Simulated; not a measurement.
## W(110) slab, 3 layers: phonon inputs changed

Aim: a phonon run on W(110) slab, 3 layers at the usual settings, then tests of other inputs against it.

Method: DFT PBE, scalar-relativistic, plane waves, PAW; PAW set soft_1.

### 1. The structure

The cell holds 3 atoms: 3 W. Cell: a = 2.705 Å, b = 2.705 Å, c = 32.752 Å, α = 90.0°, β = 90.0°, γ = 69.3°. Vacuum lies along c.

### 2. Linear response at the zone centre

The cell comes from relaxations at this level that are not shown. The zone centre comes first: it holds the modes that light can see, as far as symmetry allows. No field response is asked, since the mesh shows no gap.

input.yaml

```yaml
crystal:
  lattice:
    - [1.5388658068, 2.2250915075, 0.0]
    - [-1.5388658068, 2.2250915075, 0.0]
    - [0.0, 0.0, 32.7519710216]
  atoms:
    - { symbol: W, position: [0.0, 0.0, 0.1986033034] }
    - { symbol: W, position: [0.5, 0.5, 0.266792951] }
    - { symbol: W, position: [0.0, 0.0, 0.3349825986] }
  periodic: [true, true, false]
kpoints:
  mp_grid: { grid: [16, 16, 1] }
hamiltonian:
  xc: pbe
  pseudopotentials: { kind: paw, paw: { folder: soft_1 } }
scf:
  occupations: { method: methfessel_paxton, width: 0.2 }
output:
  eigenvalues: true
phonons:
  method: dfpt
```

Run with:

```
$ dft run input.yaml --threads 8 --pin off --max-ram 16384MiB --backend cpu --events-out ev --progress --plain --runs-dir out
```

Numbers of over 12 decimals in the logs are rounded to 6 here.

The log of the run:

```text
Warning: crystal.symmetry: narrowed to the stabiliser of the run's FFT grids — unitary ops 8 → 4. A phonons.method: dfpt run fills in the rows of the dynamical matrix that it does not solve by its symmetry operations, which is exact only for operations that map its FFT grids onto themselves: filled in by any other, the frequencies could depend on the order in which like atoms are typed, or, by more than the grids' own error, on where the crystal sits among the grids' points. Excluded: 4 operations. The run can therefore solve more perturbations, solve them on more k-points, or both, and cost more. [rest of the remark cut]
Engine: dft, x86_64-unknown-linux-gnu
Pseudopotentials: kind: paw
Pseudopotential: W, paw, valence charge 14, recommended cutoff 420 eV (normal), soft_1/W.paw
Functional definition: PBE
  parameter kappa = 0.804
  parameter beta = 0.066725
  exchange = pbe_x(kappa = kappa, mu = beta*pi^2/3)
  correlation = pbe_c(beta = beta)
Crystal: 3 atoms, lattice volume = 224.293 Å³
Basis set: ecut = 420 eV, 4467 PW (Γ), exchange–correlation on 40×40×450 points (8 copies of the dense FFT grid, shifted against one another)
Bands: 26, of which v1, the nominal top of the filled ones, is band 21 counted from 1 (20 counted from 0)
Symmetry: 8 space group operations
k-points: 73 of 256 (irreducible under 4 space group operations)
Non-local potential: W, projectors of the file, l = 0: 3, l = 1: 2, l = 2: 2, l = 3: 1
PAW form: soft (Blöchl's): semilocal exchange-correlation on the pseudo side does not see the compensation charge
PAW one-centre angular grid: W, 590 points (default); XC on 64 Gauss nodes
Initial density: superposition of atomic densities (neutral atoms: chi_scale 0, normalization atom)
Initial wavefunctions: pseudopotential atomic-orbital guess
Functional: x = pbe(κ = 0.804, μ = 0.219515), c = pbe(β = 0.066725)
SCF iter   1: F=—  HF=-31156.226224 eV  |F-HF|=—  |Δ(HF+E_count)|=         —  Δρ=3.20e-2  dr2=8.15e0  ethr=3.10e-3  ⟨swp⟩=13.0  Hψ=32640  notcnv=0
automatic band count: the SCF goes on with 31 bands, as 26 were too few: they end inside the smearing window of the response
preconditioner: auto → LDOS  [metal: Δε(μ)=0.027 eV  Ē_g=6.931 eV  σ=0.200 eV  W_gap=0.11  n_scr=20 (ndim 8)  ℏωp=10.5 eV  f_vac=0.718  D(μ)=3.16/eV (n_scr^D=16)  β→1.0]
SCF iter   2: F=—  HF=-31155.148118 eV  |F-HF|=—  |Δ(HF+E_count)|=    1.08e0  S|Δr|=    0.00e0  Δρ=1.84e-2  dr2=2.12e0  ethr=3.10e-3  ⟨swp⟩=4.7  Hψ=7500  notcnv=0  defer=126
SCF iter   3: F=—  HF=-31154.866274 eV  |F-HF|=—  |Δ(HF+E_count)|=   2.82e-1  S|Δr|=    0.00e0  Δρ=4.23e-3  dr2=1.41e-1  ethr=3.10e-3  ⟨swp⟩=3.9  Hψ=5992  notcnv=0  defer=127
SCF iter   4: F=—  HF=-31154.850745 eV  |F-HF|=—  |Δ(HF+E_count)|=   1.55e-2  S|Δr|=    0.00e0  Δρ=1.26e-3  dr2=5.82e-3  ethr=3.35e-4  ⟨swp⟩=3.7  Hψ=4201  notcnv=0  defer=128
SCF iter   5: F=—  HF=-31154.850824 eV  |F-HF|=—  |Δ(HF+E_count)|=   7.88e-5  S|Δr|=    0.00e0  Δρ=4.09e-4  dr2=7.86e-4  ethr=1.39e-5  ⟨swp⟩=3.9  Hψ=4844  notcnv=0  defer=128
SCF iter   6: F=—  HF=-31154.850957 eV  |F-HF|=—  |Δ(HF+E_count)|=   1.33e-4  S|Δr|=    0.00e0  Δρ=1.26e-4  dr2=9.52e-5  ethr=1.87e-6  ⟨swp⟩=3.7  Hψ=4121  notcnv=0  defer=128
SCF iter   7: F=—  HF=-31154.850962 eV  |F-HF|=—  |Δ(HF+E_count)|=   5.15e-6  S|Δr|=    0.00e0  Δρ=4.19e-5  dr2=6.01e-6  ethr=2.27e-7  ⟨swp⟩=3.5  Hψ=4099  notcnv=0  defer=128
SCF iter   8: F=—  HF=-31154.850967 eV  |F-HF|=—  |Δ(HF+E_count)|=   4.38e-6  S|Δr|=    0.00e0  Δρ=8.81e-6  dr2=1.33e-7  ethr=1.43e-8  ⟨swp⟩=4.2  Hψ=4985  notcnv=0  defer=128
SCF iter   9: F=—  HF=-31154.850947 eV  |F-HF|=—  |Δ(HF+E_count)|=   1.94e-5  S|Δr|=    0.00e0  Δρ=1.76e-6  dr2=5.94e-9  ethr=3.17e-10  ⟨swp⟩=4.2  Hψ=5463  notcnv=0  defer=128
SCF iter  10: F=—  HF=-31154.850948 eV  |F-HF|=—  |Δ(HF+E_count)|=   4.19e-8  S|Δr|=    0.00e0  Δρ=4.08e-7  dr2=2.33e-10  ethr=1.41e-11  ⟨swp⟩=4.3  Hψ=5298  notcnv=0  defer=128
SCF iter  11: F=—  HF=-31154.850948 eV  |F-HF|=—  |Δ(HF+E_count)|=   5.31e-9  S|Δr|=    0.00e0  Δρ=9.88e-8  dr2=5.02e-11  ethr=1.00e-12  ⟨swp⟩=4.2  Hψ=4986  notcnv=0  defer=128
SCF iter  12: F=-31154.850948 eV  HF=-31154.850948 eV  |F-HF|=8.73e-11  |Δ(HF+E_count)|=  6.29e-10  S|Δr|=    0.00e0  Δρ=2.09e-8  dr2=1.54e-12  ethr=1.00e-12  ⟨swp⟩=25.1  Hψ=21339  notcnv=0
SCF 1 converged in 12 iterations: F = -31154.850948 eV  dr2 = 1.54e-12
  greatest PAW one-centre occupation: 0.999 electrons in one spin orbital (limit 2), on the W atom at site 1 (counted from 0), in its partial waves of l = 0
DFPT response loops at Γ: preconditioner auto → none (partly filled bands, converged f_vac=0.721); β = 0.50; Broyden in place of MSR1
SCF converged after 12 iterations
Stability not checked: this state was not tested for a lower state beside it, because cold or Methfessel-Paxton smearing, or corrected tetrahedra, fill the levels in a way that the test cannot read (fill_not_monotonic; see scf.lower_state_search)
Free energy (F): -31154.850948 eV
Harris-Foulkes:  -31154.850948 eV  (|F-HF|=8.73e-11)
Internal energy: -31154.846578 eV  (E = F + TS)
E sigma→0 (E₀):  -31154.849855 eV
Entropy (-TS):   -0.004370 eV (-1.457 meV/atom)
Fermi energy:    -4.911020 eV
Step filling:    the computed levels leave a gap of 0.0169 eV = 0.1 smearing widths at the electron count; against every level under it full and every level over it empty, smearing changes F+E_penalty+E_count by +0.023 meV and its σ→0 estimate by +1.116 meV
--- Per-component energies (eV) ---
  E_band       = -1388.816635
  E_kinetic    = 1262.847638
  E_local      = -142057.239351  (includes V_loc(G=0)·N_el)
  E_nonlocal   = -74.934566
  E_hartree    = 70329.239027
  E_xc         = -800.255601
  E_vxc        = -690.162917  (∫ρ·V_xc dr)
  E_paw        = -25733.720163  (= ΣΔE_a)
  E_vpaw       = -487.806115  (= ΣTr[D̂ρ^β])
  E_aug_tail   = 0.000442  (compensation charges beyond the density's cutoff)
  E_ewald      = 65919.215997
  E_smearing   = -0.004370  (= −TS)
  E_closure    = 0.000000  (closes the sum)
  Σ components = -31154.850948   (vs F -31154.850948, Δ=0.00e0)
--- Band table (eV; the first three rows and the last of 73) ---
  k-point 0: bands = [... 17 lower, -6.5985, -6.3477, -6.2758, -5.6437, -5.0681, -4.3860, -3.2485, -2.9556, ... 6 higher]
  k-point 1: bands = [... 17 lower, -6.7016, -6.3819, -6.2024, -5.7474, -5.0009, -4.5809, -3.2917, -3.0470, ... 6 higher]
  k-point 2: bands = [... 17 lower, -6.8891, -6.5809, -6.1660, -5.6944, -5.2463, -4.5884, -3.3137, -3.1656, ... 6 higher]
  k-point 72: bands = [... 17 lower, -7.3791, -4.7363, -4.6955, -4.1867, -3.7507, -2.5045, -1.5907, -1.3976, ... 6 higher]
  ° read free of the cell's end (the report's vacuum.weakly_bound_levels)
--- Phonons (Γ-DFPT): 9 representative perturbations + reference, on 73 of 256 k-points (Σ response iterations 36) ---
  ASR residual: 1.187e-4 → 0.000e0 eV/Å²; symmetrization residual: 1.674e-5 eV/Å²
  The last average, over the group as it would stand without the narrowing to the FFT grids, took up to 2.701e-6 eV/Å² of the zone centre's force constants
  ASR residual per site (eV/Å²): 5.03e-5 1.19e-4 5.43e-5
  Γ frequencies (cm⁻¹): 0.00 0.00 0.00 56.97 60.51 113.47 114.58 117.18 188.04
  non-analytic LO–TO correction: not included (Born effective charges unavailable; polar crystals: no LO–TO splitting at Γ)
```

Run time: 51 s. Hardware: 8 threads of AMD EPYC 7B13 (Zen 3), shared host; peak memory 1.7 GiB; 6 min of CPU time.

Numbers from this step:

| Item | Value |
| --- | --- |
| gap on the k-mesh | 0 eV |
| sum-rule residual before enforcement | 1.19e-4 eV/Å² |
| point group | mmm |
| area per atom | 2.283 Å² |
| highest optical mode at the zone centre (no LO-TO term) | 188.0 cm⁻¹ |
| lowest optical zone-centre mode | 56.97 cm⁻¹ |

Patterns of degenerate modes are one choice out of their space. Modes at Γ:

| mode | frequency (cm⁻¹) | symmetry |
| --- | --- | --- |
| 1 | 0.0 | acoustic |
| 2 | 0.0 | acoustic |
| 3 | 0.0 | acoustic |
| 4 | 57.0 | B2g |
| 5 | 60.5 | B3g |
| 6 | 113.5 | B2u |
| 7 | 114.6 | Ag |
| 8 | 117.2 | B3u |
| 9 | 188.0 | B1u |

Displacements in mode 4 (57.0 cm⁻¹), the largest set to 1:
```
W1  -1.00  0.00  0.00
W2   0.00  0.00  0.00
W3   1.00  0.00  0.00
```

Displacements in mode 8 (117.2 cm⁻¹), the largest set to 1:
```
W1  -0.50  0.00  0.00
W2   1.00  0.00  0.00
W3  -0.50  0.00  0.00
```

Before it was imposed, the acoustic sum rule was missed by 1.2e-4 eV/Å². Small misses are needed for a sound result but don't prove that mesh and cutoff are converged. The lowest optical mode is real, 57.0 cm⁻¹.

### 3. Response at finite wavevector

Stability and thermal properties need the whole zone. Linear response on a 4×4×1 q mesh gives force constants as far as a supercell of that size would.

input.yaml, as its differences from that of step 2:

```diff
@@ -21 +21,7 @@
   method: dfpt
+  qmesh: [4, 4, 1]
+  temperatures: { t_max: 1000, t_step: 50 }
+  qpath:
+    path: [[0.0, 0.0, 0.0], [0.5, 0.5, 0.0], [0.63042352, 0.36957648, 0.0]]
+    npoints: 10
+  dielectric: false
```

The log of the run:

```text
[...]
Crystal: 3 atoms, lattice volume = 224.293 Å³
Basis set: ecut = 420 eV, 4467 PW (Γ), exchange–correlation on 40×40×450 points (8 copies of the dense FFT grid, shifted against one another)
Bands: 26, of which v1, the nominal top of the filled ones, is band 21 counted from 1 (20 counted from 0)
Symmetry: 8 space group operations
k-points: 73 of 256 (irreducible under 4 space group operations)
[...]
SCF iter   1: F=—  HF=-31156.226224 eV  |F-HF|=—  |Δ(HF+E_count)|=         —  Δρ=3.20e-2  dr2=8.15e0  ethr=3.10e-3  ⟨swp⟩=13.0  Hψ=32640  notcnv=0
[...]
SCF iter  12: F=-31154.850948 eV  HF=-31154.850948 eV  |F-HF|=8.73e-11  |Δ(HF+E_count)|=  6.29e-10  S|Δr|=    0.00e0  Δρ=2.09e-8  dr2=1.54e-12  ethr=1.00e-12  ⟨swp⟩=25.1  Hψ=21339  notcnv=0
SCF 1 converged in 12 iterations: F = -31154.850948 eV  dr2 = 1.54e-12
[...]
phonons: the bands overlap, so this run is a metal and interpolates without the dipole-dipole term. If the crystal is really an insulator or semiconductor, its LO-TO splitting is missing
NSCF: frozen V_eff on 73 k-points
WARN: eigensolver did not converge (k=32): 1 band(s) unlocked after 3 eigensolves, warm-restarted (20 sweeps on the last) at ethr=1.52e-12 eV (storage-precision floor; scheduled 1.00e-12 eV) (lowest unlocked band 30, counted from 0; max residual 4.41e-5 eV among the unlocked bands, 4.41e-5 eV over every band; other slots of this pass that fall short are told together in one closing line; warning suppressed until the next SCF loop or pass starts)
WARN: eigensolver did not converge in 2 slots of this pass, the one above among them; of largest residual over every band (k=32): 1 band(s) unlocked (lowest unlocked band 30, counted from 0; max residual 4.41e-5 eV among the unlocked bands, 4.41e-5 eV over every band); of lowest unlocked band (k=32): band 30
[...]
DFPT response loops at q = (0, 0, 0) (fractional): preconditioner auto → none (partly filled bands, converged f_vac=0.721); β = 0.50; Broyden in place of MSR1
[...]
SCF converged after 12 iterations
[...]
Free energy (F): -31154.850948 eV
[...]
Internal energy: -31154.846578 eV  (E = F + TS)
E sigma→0 (E₀):  -31154.849855 eV
Entropy (-TS):   -0.004370 eV (-1.457 meV/atom)
Fermi energy:    -4.911020 eV
[...]
--- Band table (eV; the first three rows and the last of 73) ---
  k-point 0: bands = [... 17 lower, -6.5985, -6.3477, -6.2758, -5.6437, -5.0681, -4.3860, -3.2485, -2.9556, ... 6 higher]
  k-point 1: bands = [... 17 lower, -6.7016, -6.3819, -6.2024, -5.7474, -5.0009, -4.5809, -3.2917, -3.0470, ... 6 higher]
  k-point 2: bands = [... 17 lower, -6.8891, -6.5809, -6.1660, -5.6944, -5.2463, -4.5884, -3.3137, -3.1656, ... 6 higher]
  k-point 72: bands = [... 17 lower, -7.3791, -4.7363, -4.6955, -4.1867, -3.7507, -2.5045, -1.5907, -1.3976, ... 6 higher]
  ° read free of the cell's end (the report's vacuum.weakly_bound_levels)
--- Phonons (Γ-DFPT): 9 representative perturbations + reference (Σ response iterations 36) ---
  ASR residual: 1.284e-4 → 0.000e0 eV/Å²; symmetrization residual: 1.675e-5 eV/Å²
[...]
ASR residual per site (eV/Å²): 6.86e-5 1.28e-4 7.26e-5
  Γ frequencies (cm⁻¹): 0.00 0.00 0.00 56.97 60.51 113.47 114.58 117.18 188.04
--- Phonons (arbitrary-q DFPT): 7 irreducible q on the 4×4×1 mesh ---
  q = [0.0000, 0.0000, 0.0000] (star 1, of the zone-centre solve; hermiticity 2.10e-6, symmetrization 8.25e-14, taken by the last average 1.69e-7): -0.00 0.00 0.00 56.97 60.51 113.47 114.58 117.18 188.04
  q = [0.0000, 0.2500, 0.0000] (star 4, 9 solved perturbations on 256 of 256 k-point pairs: no pair is spared here; hermiticity 4.52e-6, symmetrization 1.31e-9, taken by the last average 5.47e-7): 63.42 76.87 88.19 93.33 129.13 130.83 137.21 176.28 186.53
[...]
sum rule: each row above includes the acoustic sum rule's correction from the zone centre's row sums; it moved no ω² by more than (0.44 cm⁻¹)²
  mesh force constants: q→R imaginary residual 1.20e-18; ASR residual 1.284e-4 → 0.000e0 eV/Å²; symmetrization residual 3.331e-16 eV/Å²
  interpolated dispersion: 21 rows × 9 modes
  density of states and harmonic sums: on the 24×24×1 q-mesh, interpolated from the force constants of a 4×4×1 supercell (no non-analytic term)
  largest difference from the sums on the solved wave vectors: F 5.15e-2 eV, S 6.69e-5 and C_V 1.54e-5 eV/K
  zero-point energy: 0.075976 eV/cell   skipped modes (ω ≤ 0): 4, of them read as no rigid motion or as one in doubt: 1 (3.472e-3 modes/cell left out, lowest -10.71 cm⁻¹)   left out of the sums: 9.65e-4 of the cell's modes: C_V's classical limit lies that fraction below 3 k_B per atom; for a crystal, a wire or a layer, F and S can be off by more, and a phonons.interpolated_qmesh denser along its periods is the remedy for the sampling
```

The job ended after 12 min (8 threads; peak memory 3.5 GiB).

This step gave:

```yaml
sum_rule_residual_before_enforcement: 1.28e-4 eV/Å²
lowest_frequency_on_the_path: -11.31 cm⁻¹
highest_frequency_on_the_path_or_at_a_solved_wavevector: 226.5 cm⁻¹
lowest_mode_on_the_q_mesh_acoustic_modes_at_gamma_apart: 56.97 cm⁻¹
```

Frequencies (cm⁻¹) solved at each irreducible wavevector; negative means imaginary. Frequencies by wavevector, by row:

| q in reciprocal lattice units | star | mode 1 | mode 2 | mode 3 | mode 4 | mode 5 | mode 6 | mode 7 | mode 8 | mode 9 |
| --- | --- | --- | --- | --- | --- | --- | --- | --- | --- | --- |
| 0 0 0 | 1 | 0 | 0 | 0 | 57 | 60.5 | 113.5 | 114.6 | 117.2 | 188 |
| 0 0.25 0 | 4 | 63.4 | 76.9 | 88.2 | 93.3 | 129.1 | 130.8 | 137.2 | 176.3 | 186.5 |
| 0 -0.5 0 | 2 | 94 | 106.3 | 121.9 | 126.2 | 144.3 | 148.5 | 175.1 | 177.9 | 226.5 |
| 0.25 0.25 0 | 2 | 76.4 | 92.5 | 98.3 | 111 | 121.1 | 141 | 150.3 | 184.1 | 194.2 |
| 0.25 -0.5 0 | 4 | 112.6 | 114.3 | 135.4 | 137 | 150.2 | 163.9 | 177.8 | 186.9 | 211.9 |
| 0.25 -0.25 0 | 2 | 97.5 | 105 | 120.7 | 121 | 150.1 | 164.3 | 169.1 | 171.5 | 213.4 |
| -0.5 -0.5 0 | 1 | 117 | 125.4 | 126.6 | 147.5 | 152.1 | 160 | 170.5 | 178.9 | 213.7 |

Symmetry leaves 7 wavevectors to solve. The lowest mode among them, the acoustic zeros apart, lies at Γ and is real, 57.0 cm⁻¹. Between them the interpolated path dips to 11i cm⁻¹.

(Part 1 of 2 ends here.)

[Logs are printed without paths, hosts, clocks, repeated set-up lines and the standing remarks that a program may print on its own settings, such as how far it seeks lower states.]

[Hosts, paths, dates, database ids (printed as entryN), source tags and the programs' standing remarks are cut or masked in the printed files.]
